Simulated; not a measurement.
**Supercells of Zr2CO2 MXene, 4 layers (80 atoms): plane waves and support functions**

How do plane waves and support functions scale when Zr2CO2 MXene, 4 layers (80 atoms) is repeated?

Calculated with an electronic-structure code; Kohn-Sham DFT, LDA, PAW (set soft_2), plane waves.

## 1. The structure

The cell holds 80 atoms: 16 C, 32 Zr and 32 O. Its edges and angles: a = 6.752 Å, b = 6.752 Å, c = 40.780 Å, α = 90.0°, β = 90.0°, γ = 120.0°. It derives from Zr2CO2 (Zr2CO2 MXene). 4 layers of Zr2CO2 MXene (a = 3.31 Å), 2 x 2 cells, biaxial strain +2 %, every second layer slid by 0.833 of a1 + 2 a2; facing planes 2.84, 2.72, 2.82 Å apart; 14 Å of vacuum. Regions: layer 1, 20 atoms (4 C, 8 Zr and 8 O); layer 2, 20 atoms (4 C, 8 Zr and 8 O); layer 3, 20 atoms (4 C, 8 Zr and 8 O); layer 4, 20 atoms (4 C, 8 Zr and 8 O). Vacuum lies along c.

Before any run, some limits are plain. The cell is under 6 Å thick along two periodic directions, so every atom has periodic images of itself close by, which move with it and show among its neighbours and in g(r). Beside vacuum, support functions can miss their usual error bounds without a warning.

## 2. Plane waves, typed cell on a dense mesh

The typed cell on a k-mesh is the yardstick: it samples like Γ on the cell repeated as often as the mesh has points along each axis. Its own convergence isn't tested.

input.yaml reads:

```yaml
crystal:
  lattice:
    - [6.7524, 0.0, 0.0]
    - [-3.3762, 5.84775, 0.0]
    - [0.0, 0.0, 40.78]
  atoms:
    - { symbol: C, position: [0.00404, 0.00017, 0.22835] }
    - { symbol: Zr, position: [0.16704, 0.33497, 0.26193] }
    - { symbol: Zr, position: [0.33202, 0.1635, 0.19448] }
    - { symbol: O, position: [0.33551, 0.16654, 0.28419] }
    - { symbol: O, position: [0.16881, 0.33586, 0.17151] }
    - { symbol: C, position: [0.00351, 0.50165, 0.2282] }
    - { symbol: Zr, position: [0.16715, 0.83519, 0.26144] }
    - { symbol: Zr, position: [0.33121, 0.66489, 0.19415] }
    - { symbol: O, position: [0.33593, 0.66698, 0.28433] }
    - { symbol: O, position: [0.16337, 0.83428, 0.17136] }
    - { symbol: C, position: [0.49751, 0.99558, 0.2283] }
    - { symbol: Zr, position: [0.6677, 0.33459, 0.26154] }
    - { symbol: Zr, position: [0.83174, 0.16714, 0.19407] }
    - { symbol: O, position: [0.83438, 0.1682, 0.28441] }
    - { symbol: O, position: [0.66602, 0.33446, 0.17153] }
    - { symbol: C, position: [0.49717, 0.49893, 0.22794] }
    - { symbol: Zr, position: [0.66697, 0.83423, 0.26152] }
    - { symbol: Zr, position: [0.83586, 0.66864, 0.19466] }
    - { symbol: O, position: [0.83563, 0.66683, 0.28463] }
    - { symbol: O, position: [0.66606, 0.83417, 0.17211] }
    - { symbol: C, position: [0.41599, 0.83439, 0.41044] }
    - { symbol: Zr, position: [0.58322, 0.16542, 0.44427] }
    - { symbol: Zr, position: [0.75499, 0.00208, 0.37657] }
    - { symbol: O, position: [0.74777, 0.99861, 0.46665] }
    - { symbol: O, position: [0.58488, 0.16765, 0.35418] }
    - { symbol: C, position: [0.41912, 0.33649, 0.41034] }
    - { symbol: Zr, position: [0.58487, 0.66828, 0.44432] }
    - { symbol: Zr, position: [0.74906, 0.50003, 0.37668] }
    - { symbol: O, position: [0.75046, 0.5016, 0.4668] }
    - { symbol: O, position: [0.5821, 0.66482, 0.35355] }
    - { symbol: C, position: [0.91777, 0.83457, 0.41046] }
    - { symbol: Zr, position: [0.08189, 0.1645, 0.44395] }
    - { symbol: Zr, position: [0.25231, 0.99905, 0.37638] }
    - { symbol: O, position: [0.2514, 0.00298, 0.46664] }
    - { symbol: O, position: [0.0819, 0.16599, 0.35389] }
    - { symbol: C, position: [0.91632, 0.33347, 0.4104] }
    - { symbol: Zr, position: [0.08351, 0.66744, 0.44408] }
    - { symbol: Zr, position: [0.24968, 0.50104, 0.37694] }
    - { symbol: O, position: [0.25213, 0.50164, 0.46707] }
    - { symbol: O, position: [0.08154, 0.66179, 0.35393] }
    - { symbol: C, position: [0.99981, 0.00213, 0.59003] }
    - { symbol: Zr, position: [0.16633, 0.33536, 0.62304] }
    - { symbol: Zr, position: [0.33231, 0.16612, 0.55683] }
    - { symbol: O, position: [0.3352, 0.16705, 0.64627] }
    - { symbol: O, position: [0.16737, 0.33307, 0.53344] }
    - { symbol: C, position: [0.99978, 0.5004, 0.58992] }
    - { symbol: Zr, position: [0.16479, 0.8338, 0.62335] }
    - { symbol: Zr, position: [0.33586, 0.66663, 0.55621] }
    - { symbol: O, position: [0.33681, 0.66889, 0.64645] }
    - { symbol: O, position: [0.16558, 0.83403, 0.53344] }
    - { symbol: C, position: [0.50258, 0.00105, 0.58997] }
    - { symbol: Zr, position: [0.66503, 0.33369, 0.62305] }
    - { symbol: Zr, position: [0.83208, 0.16468, 0.5566] }
    - { symbol: O, position: [0.83558, 0.16935, 0.64616] }
    - { symbol: O, position: [0.66712, 0.33436, 0.53345] }
    - { symbol: C, position: [0.50152, 0.50295, 0.5899] }
    - { symbol: Zr, position: [0.66344, 0.82998, 0.62355] }
    - { symbol: Zr, position: [0.83071, 0.66557, 0.5564] }
    - { symbol: O, position: [0.83484, 0.66636, 0.64631] }
    - { symbol: O, position: [0.66822, 0.83158, 0.53343] }
    - { symbol: C, position: [0.41745, 0.83622, 0.77226] }
    - { symbol: Zr, position: [0.58213, 0.16539, 0.80531] }
    - { symbol: Zr, position: [0.75275, 0.00396, 0.73857] }
    - { symbol: O, position: [0.75024, 0.99855, 0.82844] }
    - { symbol: O, position: [0.58166, 0.16736, 0.71563] }
    - { symbol: C, position: [0.41723, 0.33144, 0.77171] }
    - { symbol: Zr, position: [0.58325, 0.6654, 0.80581] }
    - { symbol: Zr, position: [0.75025, 0.50085, 0.73901] }
    - { symbol: O, position: [0.75347, 0.5016, 0.82777] }
    - { symbol: O, position: [0.58245, 0.6634, 0.71549] }
    - { symbol: C, position: [0.91784, 0.83524, 0.77208] }
    - { symbol: Zr, position: [0.08275, 0.16953, 0.80525] }
    - { symbol: Zr, position: [0.24857, 0.9995, 0.73818] }
    - { symbol: O, position: [0.24886, 0.99935, 0.82803] }
    - { symbol: O, position: [0.0821, 0.1649, 0.71491] }
    - { symbol: C, position: [0.91912, 0.333, 0.77168] }
    - { symbol: Zr, position: [0.08448, 0.66768, 0.80599] }
    - { symbol: Zr, position: [0.253, 0.50259, 0.73823] }
    - { symbol: O, position: [0.25314, 0.50277, 0.82837] }
    - { symbol: O, position: [0.08331, 0.66641, 0.71548] }
kpoints:
  mp_grid: { grid: [3, 3, 1] }
hamiltonian:
  xc: lda
scf:
  occupations: { method: fixed }
output:
  forces: true
  populations: true
  dos:
    method: { smearing: { sigma: 0.1 } }
    de: 0.1
    projected:
      site_lists:
        C: [C]
        O: [O]
        Zr: [Zr]
        layer_1: [0, 1, 2, 3, 4, 5, 6, 7, 8, 9, 10, 11, 12, 13, 14, 15, 16, 17, 18, 19]
        layer_2: [20, 21, 22, 23, 24, 25, 26, 27, 28, 29, 30, 31, 32, 33, 34, 35, 36, 37, 38, 39]
        layer_3: [40, 41, 42, 43, 44, 45, 46, 47, 48, 49, 50, 51, 52, 53, 54, 55, 56, 57, 58, 59]
        layer_4: [60, 61, 62, 63, 64, 65, 66, 67, 68, 69, 70, 71, 72, 73, 74, 75, 76, 77, 78, 79]
  eigenvalues: true
```

Run with:

```
> dft run input.yaml --threads 32 --pin off --max-ram 143360MiB --backend cuda --events-out ev --progress --plain --runs-dir out
```

Log:

```text
Engine: dft, aarch64-unknown-linux-gnu
Pseudopotentials: kind: paw
Pseudopotential: C, paw, valence charge 4, recommended cutoff 420 eV (normal), C.paw
Pseudopotential: Zr, paw, valence charge 12, recommended cutoff 420 eV (normal), Zr.paw
Pseudopotential: O, paw, valence charge 6, recommended cutoff 420 eV (normal), O.paw
[... 3 lines on functional and potentials left out ...]
device memory: the entry about to start is reckoned to put 28.8 GiB on a device that reports 182.5 GiB free
GPU FFT provider: cuFFT
GPU libraries: cuBLAS 13.8.1, cuFFT 12.4.0, cuSOLVER 12.3.2
GPU matrix products: emulated (plane waves: as basis.precision tells), large ones in fixed point in workspaces of 1.00 GiB
Crystal: 80 atoms, lattice volume = 1610.253 Å³
Basis set: ecut = 420 eV, 31517 PW (Γ)
Bands: 400, of which v1, the nominal top of the filled ones, is band 320 counted from 1 (319 counted from 0)
Symmetry: 1 space group operations
Space group: P1 (ITA 1), of the structure as read, at distance tolerance 1.2e-4 Å
k-points: 5 of 9 (time reversal used)
[... 10 lines on functional and potentials left out ...]
Initial density: superposition of atomic densities (neutral atoms: chi_scale 0, normalization atom), corrected by the library's trained network
Initial wavefunctions: pseudopotential atomic-orbital guess
GPU buffer pool allocated for 663552 grid points (all kernels)
GPU transforms: local potential and band sums: pruned to the plane-wave sphere, on 45×45×288
Functional: x = slater, c = lda
SCF iter   1: F=—  HF=-152230.663372 eV  |F-HF|=—  |Δ(HF+E_count)|=         —  Δρ=1.16e-2  dr2=2.19e0  ethr=1.77e-3  ⟨swp⟩=4.0  Hψ=6655  notcnv=0  defer=364
preconditioner: auto → Resta (q_TF=auto, 2.339 Å⁻¹)  ε∞=5.1  [insulator: Δε(μ)=0.904 eV  Ē_g=8.978 eV  n_scr=384 (ndim 8)  ℏωp=18.1 eV  f_vac=0.318  ε∞_Penn≈5.1  vacuum switching on, ρ_ref=5.8e-3 e/Å³]
SCF iter   2: F=—  HF=-152230.336761 eV  |F-HF|=—  |Δ(HF+E_count)|=   3.27e-1  Δρ=5.91e-3  dr2=4.73e-1  ethr=3.42e-4  ⟨swp⟩=2.0  Hψ=3291  notcnv=0  defer=369
SCF iter   3: F=—  HF=-152230.256679 eV  |F-HF|=—  |Δ(HF+E_count)|=   8.01e-2  Δρ=2.17e-3  dr2=5.20e-2  ethr=7.39e-5  ⟨swp⟩=2.0  Hψ=2614  notcnv=0  defer=386
SCF iter   4: F=—  HF=-152230.246262 eV  |F-HF|=—  |Δ(HF+E_count)|=   1.04e-2  Δρ=7.33e-4  dr2=1.07e-2  ethr=8.13e-6  ⟨swp⟩=3.0  Hψ=3121  notcnv=0  defer=390
SCF iter   5: F=—  HF=-152230.244978 eV  |F-HF|=—  |Δ(HF+E_count)|=   1.28e-3  Δρ=3.22e-4  dr2=1.76e-3  ethr=1.67e-6  ⟨swp⟩=2.0  Hψ=2518  notcnv=0  defer=390
SCF iter   6: F=—  HF=-152230.244147 eV  |F-HF|=—  |Δ(HF+E_count)|=   8.31e-4  Δρ=1.07e-4  dr2=2.98e-4  ethr=2.74e-7  ⟨swp⟩=2.2  Hψ=2600  notcnv=0  defer=363
SCF iter   7: F=—  HF=-152230.244133 eV  |F-HF|=—  |Δ(HF+E_count)|=   1.33e-5  Δρ=8.71e-5  dr2=1.32e-4  ethr=4.65e-8  ⟨swp⟩=2.0  Hψ=2460  notcnv=0  defer=360
SCF iter   8: F=—  HF=-152230.244102 eV  |F-HF|=—  |Δ(HF+E_count)|=   3.13e-5  Δρ=2.24e-5  dr2=1.25e-5  ethr=2.06e-8  ⟨swp⟩=2.0  Hψ=2596  notcnv=0  defer=360
SCF iter   9: F=—  HF=-152230.245923 eV  |F-HF|=—  |Δ(HF+E_count)|=   1.82e-3  Δρ=1.70e-5  dr2=6.06e-6  ethr=1.95e-9  ⟨swp⟩=3.0  Hψ=3211  notcnv=0  defer=360
SCF iter  10: F=—  HF=-152230.245922 eV  |F-HF|=—  |Δ(HF+E_count)|=   1.35e-6  Δρ=4.42e-6  dr2=5.05e-7  ethr=9.47e-10  ⟨swp⟩=2.0  Hψ=2595  notcnv=0  defer=360
SCF iter  11: F=—  HF=-152230.245922 eV  |F-HF|=—  |Δ(HF+E_count)|=   1.21e-7  Δρ=2.72e-6  dr2=1.92e-7  ethr=1.56e-11  ⟨swp⟩=15.4  Hψ=10747  notcnv=0
SCF iter  12: F=-152230.245922 eV  HF=-152230.245922 eV  |F-HF|=6.67e-8  |Δ(HF+E_count)|=   1.55e-8  Δρ=1.83e-6  dr2=7.76e-8  ethr=1.56e-11  ⟨swp⟩=4.0  Hψ=5513  notcnv=0
SCF 1 converged in 12 iterations: F = -152230.245922 eV  dr2 = 7.76e-8
  greatest PAW one-centre occupation: 0.997 electrons in one spin orbital (limit 2), on the Zr atom at site 76 (counted from 0), in its partial waves of l = 0
SCF converged after 12 iterations
Free energy (F): -152230.245922 eV
Harris-Foulkes:  -152230.245922 eV  (|F-HF|=6.67e-8)
Internal energy: -152230.245922 eV  (E = F + TS)
E sigma→0 (E₀):  -152230.245922 eV
Fermi energy:    5.677091 eV
--- Per-component energies (eV) ---
  E_band       = -6959.020473
  E_kinetic    = 17577.337924
  E_local      = -553769.822833  (includes V_loc(G=0)·N_el)
  E_nonlocal   = 4615.027991
  E_hartree    = 269276.806533
  E_xc         = -8223.081982
  E_vxc        = -10036.991702  (∫ρ·V_xc dr)
  E_paw        = -97291.842506  (= ΣΔE_a)
  E_vpaw       = -3898.258244  (= ΣTr[D̂ρ^β])
  E_aug_tail   = 0.079763  (compensation charges beyond the density's cutoff)
  E_ewald      = 215569.289551
  E_core_change = 15.959637  (= ΣΔE_core)
  E_smearing   = -0.000000  (= −TS)
  E_closure    = -0.000000  (closes the sum)
  Σ components = -152230.245922   (vs F -152230.245922, Δ=0.00e0)
--- Forces (eV/Å), atoms counted from 1 ---
[... 80 lines of forces left out ...]
  max |Σ_I F_I| component: 7.95e-4 eV/Å
--- Band table (eV; the first three rows and the last of 5) ---
--- Löwdin populations: 80 sites ---
  site symbol       q [e]
[... 80 lines, one an atom, left out ...]
  spilling = 0.004109 (of n_electrons = 640.000000)
```

The job ended after 3.6 s (1 × NVIDIA GB200 with 32 threads of Arm Neoverse V2, shared host; peak memory 2.7 GiB).

The column dr2 measures how far the density is from self-consistency, as an energy; F and HF (Harris–Foulkes) agree once it is small.

That memory is the host's; the program planned up to 28.8 GiB on the GPU. Forces of this run were stored rounded, and per-atom blocks of the log weren't kept.

The run gave:

```
free energy                                      : -152230.2459 eV
free energy per atom                             : -1902.8781 eV/atom
SCF cycles                                       : 12
r.m.s. force component                           : 0.5541 eV/Å
longest force                                    : 1.375 eV/Å
Fermi energy                                     : 5.677 eV
gap (highest filled to lowest empty level) : 0.7632 eV
spilling of the projection                       : 0.004109
```

The r.m.s. force component of 0.55 eV/Å sets the scale for the differences below.

## 3. Plane waves, 80 atoms

The typed cell is solved at Γ alone, the coarsest sampling of the series.

input.yaml, the sections that differ from step 2:

```yaml
kpoints:
  mp_grid: { grid: [1, 1, 1] }
output:
  forces: true
  eigenvalues: true
# crystal, hamiltonian, scf: as in step 2
```

Elapsed: 1.6 s, on 1 × NVIDIA GB200 with 32 threads; peak memory 1.4 GiB.

That memory is the host's; the program planned up to 4.7 GiB on the GPU.

It converged in 13 SCF cycles; the log is left out.

The energy lies 241 meV/atom above the dense-mesh reference.

## 4. Support functions, 80 atoms

The typed cell is solved at Γ alone, now in support functions.

This step: Kohn-Sham DFT, LDA, PAW (set soft_2), localised support functions (medium).

input.yaml, as its differences from that of step 3:

```diff
@@ -13,2 +13,5 @@
   occupations: { method: fixed }
+  eigensolver: { kind: { support_functions: { accuracy: medium } } }
+  mixing: { beta: 0.2 }
+  max_iter: 150
 output:
```

Log:

```text
Warning: scf.eigensolver.kind.support_functions: disabling space-group detection — the functions' gradient is summed over unrotated k-points, so no spatial operation reduces the k-mesh or symmetrises the density; time reversal is kept, so that k and −k are solved as one point where they differ and the mesh holds both, and exact exchange and, on two spinor components, a DFT+U term hold to it where the run has them: [...]
Warning: basis.ecutwfc = 464 eV, auto-derived: no grid that the accuracy of the support functions lays serves the files at the lower one that their records recommend; a deck with other species or settings can derive another value
settings of this run that can trade accuracy for cost: scf.eigensolver.kind.support_functions [...]
[...]
GPU FFT provider: cuFFT
GPU libraries: cuBLAS 13.8.1, cuFFT 12.4.0, cuSOLVER 12.3.2
[...]
Crystal: 80 atoms, lattice volume = 1610.253 Å³
Basis set: ecut = 464 eV, 36569 PW (Γ)
Bands: 384, of which v1, the nominal top of the filled ones, is band 320 counted from 1 (319 counted from 0)
Symmetry: 1 space group operations
k-points: 1
[...]
GPU buffer pool allocated for 1080000 grid points (all kernels)
[...]
SCF iter   1: F=—  HF=-152288.767491 eV  |F-HF|=—  |Δ(HF+E_count)|=         —  Δρ=1.46e-1  dr2=4.52e2  ethr=1.00e-1
[...]
SCF iter  25: F=—  HF=-152211.395860 eV  |F-HF|=—  |Δ(HF+E_count)|=   2.12e-7  Δρ=9.53e-6  dr2=2.06e-6  ethr=3.98e-10  κ⁻¹=2.7e-5(r=7)
SCF iter  26: F=-152211.395859 eV  HF=-152211.395859 eV  |F-HF|=2.59e-7  |Δ(HF+E_count)|=   6.22e-7  Δρ=4.56e-6  dr2=3.64e-7  ethr=3.23e-10
SCF 1 converged in 26 iterations: F = -152211.397152 eV  dr2 = 3.64e-7
[...]
SCF converged after 26 iterations
Stability not checked: this state was not tested for a lower state beside it, because the mixer in use, unlike msr1, does not test its closes by its own steps (another_mixer; see scf.mixing.algorithm and scf.lower_state_search)
Free energy (F): -152211.397152 eV
[...]
Internal energy: -152211.397152 eV  (E = F + TS)
E sigma→0 (E₀):  -152211.397152 eV
Fermi energy:    6.018754 eV
[...]
Σ components = -152211.397152   (vs F -152211.397152, Δ=0.00e0)
--- Forces (eV/Å), atoms counted from 1 ---
[... 80 lines of forces left out ...]
  max |Σ_I F_I| component: 1.48e-3 eV/Å
--- Band table (eV) ---
[... left out ...]
```

It took 6.5 s on 1 × NVIDIA GB200 with 32 threads; peak memory 1.4 GiB.

That memory is the host's; the program planned up to 6.1 GiB on the GPU.

The program notes that the band table was not solved further than the SCF left it and it switched symmetry off.

The energy lies 236 meV/atom above the dense-mesh reference, and 5.1 meV/atom below plane waves of the same size, an offset between the two bases that leaves the sampling error alike.

## 5. Plane waves, 720 atoms

The cell is repeated and solved at Γ in plane waves, whose cost grows towards the cube of the size.

This step: Kohn-Sham DFT, LDA, PAW (set soft_2), plane waves.

input.yaml, the sections that differ from step 4:

```yaml
crystal:
  lattice:
    - [6.7524, 0.0, 0.0]
    - [-3.3762, 5.84775, 0.0]
    - [0.0, 0.0, 40.78]
  atoms:
    [... the 80 atom lines of step 2 ...]
  supercell: [3, 3, 1]
scf:
  occupations: { method: fixed }
# kpoints, hamiltonian, output: as in step 4
```

It took 22 s on 1 × NVIDIA GB200 with 32 threads; peak memory 3.7 GiB; 43 s of CPU time.

That memory is the host's; the program planned up to 107 GiB on the GPU.

The program repeats the typed cell 3×3×1 times, 720 atoms in all; totals in the log are those of the whole repeated cell, and force differences are taken after averaging over the copies of each atom.

It converged in 13 SCF cycles; the log is left out.

This repeat at Γ samples the very k-points of the reference's mesh, so the two must agree.

The energy lies 0 meV/atom below the dense-mesh reference.

## 6. Support functions, 720 atoms

The repeated cell is solved at Γ in support functions.

This step: Kohn-Sham DFT, LDA, PAW (set soft_2), localised support functions (medium).

input.yaml, as its differences from that of step 5:

```diff
@@ -14,2 +14,5 @@
   occupations: { method: fixed }
+  eigensolver: { kind: { support_functions: { accuracy: medium } } }
+  mixing: { beta: 0.2 }
+  max_iter: 150
 output:
```

Log:

```text
[...]
GPU FFT provider: cuFFT
GPU libraries: cuBLAS 13.8.1, cuFFT 12.4.0, cuSOLVER 12.3.2
[...]
Crystal: 720 atoms, lattice volume = 14492.279 Å³
Basis set: ecut = 464 eV, 328949 PW (Γ)
Bands: 3456, of which v1, the nominal top of the filled ones, is band 2880 counted from 1 (2879 counted from 0)
Symmetry: 1 space group operations
k-points: 1
[...]
GPU buffer pool allocated for 6750000 grid points (all kernels)
[...]
SCF iter   1: F=—  HF=-1370678.367268 eV  |F-HF|=—  |Δ(HF+E_count)|=         —  Δρ=1.40e-1  dr2=3.69e3  ethr=1.00e-1
[...]
SCF iter  18: F=—  HF=-1370075.710586 eV  |F-HF|=—  |Δ(HF+E_count)|=   8.09e-3  Δρ=1.05e-5  dr2=1.62e-5  ethr=4.85e-10  κ⁻¹=2.0e-5(r=7)
SCF iter  19: F=-1370075.710586 eV  HF=-1370075.710587 eV  |F-HF|=1.08e-6  |Δ(HF+E_count)|=   9.97e-7  Δρ=4.19e-6  dr2=3.91e-6  ethr=2.81e-10
SCF 1 converged in 19 iterations: F = -1370075.875856 eV  dr2 = 3.91e-6
[...]
SCF converged after 19 iterations
[...]
Free energy (F): -1370075.875856 eV
[...]
Internal energy: -1370075.875856 eV  (E = F + TS)
E sigma→0 (E₀):  -1370075.875856 eV
Fermi energy:    5.677538 eV
[...]
Σ components = -1370075.875856   (vs F -1370075.875856, Δ=0.00e0)
--- Forces (eV/Å), atoms counted from 1 ---
  atom   1  C     -0.23065241    -0.05121845    -0.21277900
  atom   2  Zr     0.14922485     0.00897797     0.78304975
  atom   3  Zr    -0.10994031     0.35835800    -0.76143147
  atom   4  O     -0.04420859     0.05591768    -0.96609017
  atom   5  O     -0.13570378    -0.20687135     1.11899133
  atom   6  C     -0.23209497    -0.13895322    -0.20688159
  [... forces on the other 714 atoms ...]
  max |Σ_I F_I| component: 1.20e-2 eV/Å
--- Band table (eV) ---
[... left out ...]
```

Wall time 28 s (1 × NVIDIA GB200 with 32 threads); peak memory 4.1 GiB.

That memory is the host's; the program planned up to 30.7 GiB on the GPU.

The program repeats the typed cell 3×3×1 times, 720 atoms in all; totals in the log are those of the whole repeated cell, and force differences are taken after averaging over the copies of each atom.

The energy lies 5.09 meV/atom below the dense-mesh reference, and 5.1 meV/atom below plane waves of the same size, an offset between the two bases that leaves the sampling error alike.

[end of part 1 of 2]

[Logs are printed without paths, hosts, clocks, repeated set-up lines and the standing remarks that a program may print on its own settings, such as how far it seeks lower states.]

[Hosts, paths, dates, database ids (printed as entryN), source tags and the programs' standing remarks are cut or masked in the printed files.]
